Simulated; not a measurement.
## 2H-WSTe monolayer in a perpendicular field

What dipole does a perpendicular field induce in the 2H-WSTe monolayer, and does the gap follow? A positive field points along +c.

Method: plane-wave DFT, PBE-D3(BJ), built-in PAW.

Most raw output is cut from this account.

### Step 1. The structure

The cell holds 3 atoms: 1 Te, 1 W and 1 S. Its edges and angles: a = 3.365 Å, b = 3.365 Å, c = 38.414 Å, α = 90.0°, β = 90.0°, γ = 120.0°. Vacuum lies along c.

### Step 2. Relaxing the slab

The starting cell is a guess, so the in-plane lattice and the atoms are relaxed first, with the slab cut off from its images along the normal.

Input file input.yaml:

```yaml
crystal:
  lattice:
    - [3.365, 0.0, 0.0]
    - [-1.6825, 2.9141754837, 0.0]
    - [0.0, 0.0, 38.4136501903]
  atoms:
    - { symbol: Te, position: [0.3333333333, 0.6666666667, 0.4516623626] }
    - { symbol: W, position: [0.0, 0.0, 0.5062296511] }
    - { symbol: S, position: [0.3333333333, 0.6666666667, 0.5483376374] }
  periodic: [true, true, false]
kpoints:
  mp_grid: { grid: [12, 12, 1] }
hamiltonian:
  xc: pbe
  dispersion: d3bj
scf:
  occupations: { method: fermi_dirac, width: 0.05 }
  convergence: { dr2_threshold: 1.0e-09 }
relax:
  f_tol: 0.004
  max_steps: 90
  cell: {}
output:
  write_potential: true
  write_density: true
  volumetric_format: npy
```

The run is started by

```console
$ dft run input.yaml --threads 2 --pin off --max-ram 3072MiB --backend cpu --events-out ev --progress --plain --runs-dir out
```

Elapsed: 38 s, on 2 threads of Intel Xeon Platinum 8488C (Sapphire Rapids), shared host; peak memory 0.68 GiB.

Relaxation path:

| step | energy less that of the first step (eV) | largest force component (eV/Å) | volume (Å³) |
| --- | --- | --- | --- |
| 1 | 0.0000 | 2.1632 | 376.69 |
| 2 | -0.3799 | 0.8004 | 372.98 |
| 3 | -0.3979 | 0.1129 | 369.49 |
| 4 | -0.3988 | 0.0111 | 368.72 |
| 5 | -0.3988 | 0.0003 | 368.82 |
| 6* | -0.3985 | 0.0003 | 368.82 |

Relaxation steps marked * repeat the geometry before them on a plane-wave basis chosen anew for their cell, so energy and pressure can jump there.

The run keeps the 6 symmetry operations that it works with, so distortions that break them were not tested.

| cell as run | before | after | change |
| --- | --- | --- | --- |
| a (Å) | 3.365 | 3.330 | -1.1 % |
| b (Å) | 3.365 | 3.330 | -1.1 % |

The atoms that moved most (Å, along periodic axes as changes of fractional coordinates times the final cell, across vacuum about the mean position):

| atom | dx | dy | dz | length |
| --- | --- | --- | --- | --- |
| Te1 | 0.000 | 0.000 | 0.162 | 0.162 |
| S3 | 0.000 | 0.000 | -0.146 | 0.146 |
| W2 | 0.000 | 0.000 | -0.016 | 0.016 |

The relaxed structure:

```xyz
3
Lattice="3.3296 0.0000 0.0000 -1.6648 2.8836 0.0000 0.0000 0.0000 38.4137" Properties=species:S:1:pos:R:3
Te    0.0000    1.9224   17.5116
W     0.0000    0.0000   19.4302
S     0.0000    1.9224   20.9180
```

The lattice constant a goes from 3.365 to 3.330 Å.

### Step 3. Atoms held, field 0

A sawtooth potential applies the field, turning back in the middle of the vacuum. With the dipole correction the typed value is the field outside the slab. The induced dipole is small, so the SCF threshold is tight.

The cell differs from the one that the last finished run ended in (c 38.414 → 21.406 Å).

Input file input.yaml:

```yaml
crystal:
  lattice:
    - [3.3296477501, 0.0, 0.0]
    - [-1.664823875, 2.8835595372, 0.0]
    - [0.0, 0.0, 21.4064314795]
  atoms:
    - { symbol: Te, position: [0.3333333333, 0.6666666667, 0.4204343918] }
    - { symbol: W, position: [0.0, 0.0, 0.5100651203] }
    - { symbol: S, position: [0.3333333333, 0.6666666667, 0.5795656082] }
kpoints:
  mp_grid: { grid: [18, 18, 1] }
  band_path:
    path: [[0, 0, 0], [0.5, 0, 0], [0.33333333, 0.33333333, 0], [0, 0, 0]]
    npoints: 16
hamiltonian:
  xc: pbe
  dispersion: d3bj
scf:
  occupations: { method: fermi_dirac, width: 0.02585 }
  convergence: { dr2_threshold: 1.0e-10 }
efield:
  axis: 3
  dipole_correction: true
  ramp_position: 0.97
  ramp_width: 0.06
  amplitude: 0
output:
  dos: { projected: true, e_range: [-6, 5] }
  write_potential: true
  write_density: true
  volumetric_format: npy
  elf: true
```

Elapsed: 10 s, on 2 threads; peak memory 0.57 GiB; 20 s of CPU time.

Numbers from this step:

```yaml
gap_on_the_k_mesh: 1.347 eV
dipole_along_the_normal: -0.07601 e·Å
gap_along_the_path: 1.324 eV
smallest_direct_gap_along_the_path: 1.671 eV
step_between_the_vacuum_levels: 1.432 eV
ionisation_energy_upper_face: 5.757 eV
electron_affinity_upper_face: 4.433 eV
ionisation_energy_lower_face: 4.324 eV
gap_the_smaller_of_path_and_mesh: 1.324 eV
```

Running mean over a fixed 2.5 Å (it still follows the layers) of the planar mean; the ramp of the sawtooth is left out. The electron's electrostatic potential energy less the Fermi level by z:

| z (Å) | electron's electrostatic potential energy less the Fermi level (eV) |
| --- | --- |
| 3.0 | 3.66 |
| 3.5 | 3.66 |
| 4.0 | 3.66 |
| 4.5 | 3.66 |
| 5.0 | 3.66 |
| 5.5 | 3.64 |
| 6.0 | 3.58 |
| 6.5 | 3.34 |
| 7.0 | 2.36 |
| 7.5 | 0.758 |
| 8.0 | -0.305 |
| 8.5 | -2.03 |
| 9.0 | -3.76 |
| 9.5 | -6.04 |
| 10.0 | -8.24 |
| 10.5 | -9.92 |
| 11.0 | -10.5 |
| 11.5 | -10.6 |
| 12.0 | -8.60 |
| 12.5 | -4.79 |
| 13.0 | -1.76 |
| 13.5 | 0.793 |
| 14.0 | 3.22 |
| 14.5 | 4.65 |
| 15.0 | 5.00 |
| 15.5 | 5.08 |
| 16.0 | 5.09 |
| 16.5 | 5.09 |
| 17.0 | 5.10 |
| 17.5 | 5.10 |
| 18.0 | 5.10 |

The density of states has structure finer than the step of the table below, so its rows give means over 0.2 eV, whole bins alone (the curve runs from -6 to 2.66 eV). Peaks (eV: height): -5.86: 10.2, -4.81: 7.54, -4.68: 9.29, -2.86: 7.78, -1.20: 9.50, 1.61: 8.85, 1.83: 9.56.

Density of states against energy, zero at the Fermi level of the run, which the smearing sets inside the gap; means over each step:

| energy (eV) | density of states (states/eV a cell) |
| --- | --- |
| -5.8 | 4.38 |
| -5.6 | 1.36 |
| -5.4 | 0.939 |
| -5.2 | 2.31 |
| -5.0 | 0.819 |
| -4.8 | 4.39 |
| -4.6 | 2.23 |
| -4.4 | 0.793 |
| -4.2 | 2.94 |
| -4.0 | 3.68 |
| -3.8 | 3.21 |
| -3.6 | 2.30 |
| -3.4 | 2.68 |
| -3.2 | 1.74 |
| -3.0 | 0.597 |
| -2.8 | 4.62 |
| -2.6 | 3.87 |
| -2.4 | 2.05 |
| -2.2 | 1.28 |
| -2.0 | 1.63 |
| -1.8 | 2.52 |
| -1.6 | 0.978 |
| -1.4 | 1.28 |
| -1.2 | 5.02 |
| -1.0 | 2.41 |
| -0.8 | 0.759 |
| -0.6 | 0.179 |
| -0.4 | 0 |
| -0.2 | 0 |
| 0.0 | 0 |
| 0.2 | 0 |
| 0.4 | 0 |
| 0.6 | 0.140 |
| 0.8 | 2.74 |
| 1.0 | 3.43 |
| 1.2 | 1.80 |
| 1.4 | 1.05 |
| 1.6 | 4.21 |
| 1.8 | 4.87 |
| 2.0 | 2.44 |
| 2.2 | 2.37 |
| 2.4 | 2.33 |

Projected DOS per atom over height of the atomic layer and energy from the Fermi level. Layers: Te W S from below.

Ten even steps from '0' (0.00 states/eV) to '9' (2.64 states/eV), each cell a mean:
```
152
163
291
130
260
000
000
000
010
282
120
241
221
734
110
133
245
224
345
112
111
334
```
Columns: height of the atomic layer (Å) from 9 to 12.4 (not evenly spaced); rows upwards: energy from the Fermi level (eV) from -5.96 to 2.59.

Electronic bands along the path, in eV, zero at the Fermi level of the run, which the smearing sets inside the gap:

| point | band 15 | band 16 | band 17 | band 18 | band 19 | band 20 | band 21 | band 22 |
| --- | --- | --- | --- | --- | --- | --- | --- | --- |
| Γ | -3.43 | -1.50 | -1.50 | -0.66 | 2.10 | 2.10 | 2.95 | 3.14 |
| halfway | -3.45 | -2.65 | -1.73 | -1.39 | 0.93 | 1.77 | 2.34 | 3.28 |
| M | -3.85 | -2.87 | -1.59 | -1.31 | 1.48 | 1.63 | 2.59 | 3.58 |
| halfway | -4.09 | -3.32 | -2.80 | -1.04 | 1.19 | 1.96 | 2.57 | 3.03 |
| K | -4.31 | -4.13 | -2.87 | -0.92 | 0.75 | 1.79 | 2.73 | 4.06 |
| halfway | -3.91 | -2.60 | -2.35 | -1.13 | 0.71 | 1.59 | 2.14 | 3.33 |
| Γ | -3.43 | -1.50 | -1.50 | -0.66 | 2.10 | 2.10 | 2.95 | 3.14 |

ELF in the ca plane at fractional y = 0.667, with atoms of Te and S within 0.2 Å of it. It is the smooth field of the valence electrons, not physical close to the nuclei.

Ten even steps from '0' (0.00) to '9' (0.93), each cell a mean:
```
00000000000123444322322332100000000000000000
00000000000012333212321221000000000000000000
00000000012355555422223565431000000000000000
00000000136776545642236888875310000000000000
00000001368874213452257758998520000000000000
00000001478863001442257306999631000000000000
00000001368873002442257527998631000000000000
00000000257875334552247889987410000000000000
00000000024676555532225787753100000000000000
```
Columns run along c (16.0 Å, from fractional 0.17 to 0.92 of the cell), rows up along a (3.3 Å). Atoms in or near the plane, at fractional coordinates: Te at (0.42, 0.33), S at (0.58, 0.33).

Electrostatic potential energy in the ca plane at fractional y = 0.667, with atoms of Te and S within 0.2 Å of it. With pseudopotentials it is smooth inside the atoms' cores, unlike the true potential.

Ten even steps from '0' (-26 eV) to '9' (6 eV), each cell a mean:
```
99999999999998878764346889999999999999999999
99999999999998888763246899999999999999999999
99999999999987667775557788999999999999999999
99999999999873333577776434799999999999999999
99999999999844885378873000489999999999999999
99999999999836998268871000289999999999999999
99999999999835997268872000289999999999999999
99999999999862553477775101689999999999999999
99999999999986435776567767899999999999999999
```
Columns run along c (16.0 Å, from fractional 0.17 to 0.92 of the cell; values clipped at the 3rd and 97th percentile), rows up along a (3.3 Å). Atoms in or near the plane, at fractional coordinates: Te at (0.42, 0.33), S at (0.58, 0.33).

Valence density in the ca plane at fractional y = 0.667, with atoms of Te and S within 0.2 Å of it. It is the smooth field of the valence electrons, not physical close to the nuclei.

Ten steps, logarithmic in the rise over the least value, from '0' (0 e/Å³) to '9' (14 e/Å³), each cell a mean:
```
00000000000011222223332211000000000000000000
00000000000001122223432111000000000000000000
00000000000012222223322222100000000000000000
00000000000123454322223443210000000000000000
00000000000135886422234444320000000000000000
00000000000237998422234424421000000000000000
00000000000236997422234434421000000000000000
00000000000124665322223444310000000000000000
00000000000012333222223332100000000000000000
```
Columns run along c (16.0 Å, from fractional 0.17 to 0.92 of the cell), rows up along a (3.3 Å). Atoms in or near the plane, at fractional coordinates: Te at (0.42, 0.33), S at (0.58, 0.33).

The gap is 1.32 eV, with the valence edge 5.76 eV and the conduction edge 4.43 eV under the upper vacuum level. Spin-orbit coupling, left out in this run, matters for the bands of elements this heavy.

### Step 4. Atoms held, field 0.1 V/Å

input.yaml, as its differences from that of step 3:

```diff
@@ -25,5 +25,4 @@
   ramp_width: 0.06
-  amplitude: 0
+  amplitude: 0.1
 output:
-  dos: { projected: true, e_range: [-6, 5] }
   write_potential: true
@@ -31,2 +30 @@
   volumetric_format: npy
-  elf: true
```

Elapsed: 12 s, on 2 threads; peak memory 0.57 GiB; 23 s of CPU time.

The dipole is -0.0456 e·Å, 0.0304 e·Å from its value without field, and the gap 1.306 eV.

### Step 5. Atoms held, field -0.1 V/Å

input.yaml, as its differences from that of step 4:

```diff
@@ -25,3 +25,3 @@
   ramp_width: 0.06
-  amplitude: 0.1
+  amplitude: -0.1
 output:
```

Elapsed: 12 s, on 2 threads; peak memory 0.57 GiB; 24 s of CPU time.

The dipole is -0.106 e·Å, -0.0304 e·Å from its value without field, and the gap 1.341 eV.

### Step 6. Response, atoms held

This step: plane-wave DFT, PBE-D3(BJ), built-in PAW; response to a field along the normal, atoms held.

The dipoles give the slope, and the difference of two potentials shows where the field is screened.

This step gave:

| Property | Result |
| --- | --- |
| equivalent conductor thickness p/(ε₀AE) | 5.727 Å |
| distance between the outer atoms | 3.406 Å |

The dipole of the cell by applied field:

| applied field (V/Å) | dipole of the cell (e·Å) |
| --- | --- |
| -0.1000 | -0.106 |
| 0.0000 | -0.0760 |
| 0.1000 | -0.0456 |

Local field over the applied field, running mean. From the potentials at -0.1 and 0.1 V/Å; running mean over 2.5 Å. The local field over applied field by z:

| z (Å) | local field over applied field |
| --- | --- |
| 4.5 | 0.997 |
| 5.0 | 0.991 |
| 5.5 | 0.975 |
| 6.0 | 0.935 |
| 6.5 | 0.851 |
| 7.0 | 0.709 |
| 7.5 | 0.538 |
| 8.0 | 0.364 |
| 8.5 | 0.204 |
| 9.0 | 0.0919 |
| 9.5 | 0.0486 |
| 10.0 | 0.0373 |
| 10.5 | 0.0338 |
| 11.0 | 0.0426 |
| 11.5 | 0.0658 |
| 12.0 | 0.107 |
| 12.5 | 0.206 |
| 13.0 | 0.360 |
| 13.5 | 0.535 |
| 14.0 | 0.705 |
| 14.5 | 0.849 |
| 15.0 | 0.937 |
| 15.5 | 0.976 |
| 16.0 | 0.991 |
| 16.5 | 0.997 |
| 17.0 | 0.999 |

Electrons, planar mean, per unit field. Table of induced electron density by z:

| z (Å) | induced electron density (e/Å³ per V/Å) |
| --- | --- |
| 4.5 | 1.4e-5 |
| 5.0 | 4.1e-5 |
| 5.5 | 1.2e-4 |
| 6.0 | 3.2e-4 |
| 6.5 | 8.1e-4 |
| 7.0 | 0.00184 |
| 7.5 | 0.00325 |
| 8.0 | 0.00297 |
| 8.5 | 7.6e-4 |
| 9.0 | 6.8e-4 |
| 9.5 | 4.3e-4 |
| 10.0 | -6.7e-4 |
| 10.5 | -4.2e-4 |
| 11.0 | 4.9e-4 |
| 11.5 | 2.0e-4 |
| 12.0 | -6.8e-4 |
| 12.5 | -8.5e-4 |
| 13.0 | -0.00262 |
| 13.5 | -0.00343 |
| 14.0 | -0.00194 |
| 14.5 | -8.1e-4 |
| 15.0 | -3.0e-4 |
| 15.5 | -1.1e-4 |
| 16.0 | -3.7e-5 |
| 16.5 | -1.2e-5 |
| 17.0 | -4.1e-6 |

The smaller of the gaps on the path and on the k-mesh, counted as 0 under 0.03 eV. Table of gap by applied field:

| applied field (V/Å) | gap (eV) |
| --- | --- |
| -0.1000 | 1.34 |
| 0.0000 | 1.32 |
| 0.1000 | 1.31 |

By hand: between -0.1 and 0.1 V/Å the dipole changes by 0.06078 e·Å, a slope of 0.3039 e·Å²/V. A perfect conductor of thickness t has p = ε₀AEt, so t = 180.95 × 0.3039 / 9.601 = 5.73 Å (e/ε₀ = 180.95 V·Å, A in Å²).

The induced dipole is that of a conductor 5.73 Å thick.

### Step 7. Summary of results

| Item | Value |
| --- | --- |
| gap without field | 1.32 eV |
| ionisation energy, upper face | 5.76 eV |
| electron affinity, upper face | 4.43 eV |
| step between the vacuum levels | 1.43 eV |
| equivalent conductor thickness, atoms held | 5.73 Å |

In words: The induced dipole equals that of a perfect conductor 5.73 Å thick, while the outer atoms lie 3.41 Å apart; an out-of-plane ε follows only once a thickness t is chosen, by 1 − 1/ε = 5.73 Å / t. The two faces differ: the vacuum level above lies 1.43 eV higher than the one below. The gap goes from 1.32 eV to 1.34 eV at -0.1 V/Å. Semilocal functionals give gaps that are too small, and excitons are not included. Spin-orbit coupling is left out, which matters for the bands of elements this heavy.

[Logs are printed without paths, hosts, clocks, repeated set-up lines and the standing remarks that a program may print on its own settings, such as how far it seeks lower states.]

[Hosts, paths, dates, database ids (printed as entryN), source tags and the programs' standing remarks are cut or masked in the printed files.]

[Maps of the electrostatic potential energy from the program leave out the sawtooth potential of an applied field or a dipole correction, so their vacuum need not be flat; planar profiles and work functions include it.]

[The density of states shown here was stored with 400 of the rows of the run's finer table, so its peaks can read low, often by over a quarter, or be missed, and its means over a window can be off by a tenth or more.]
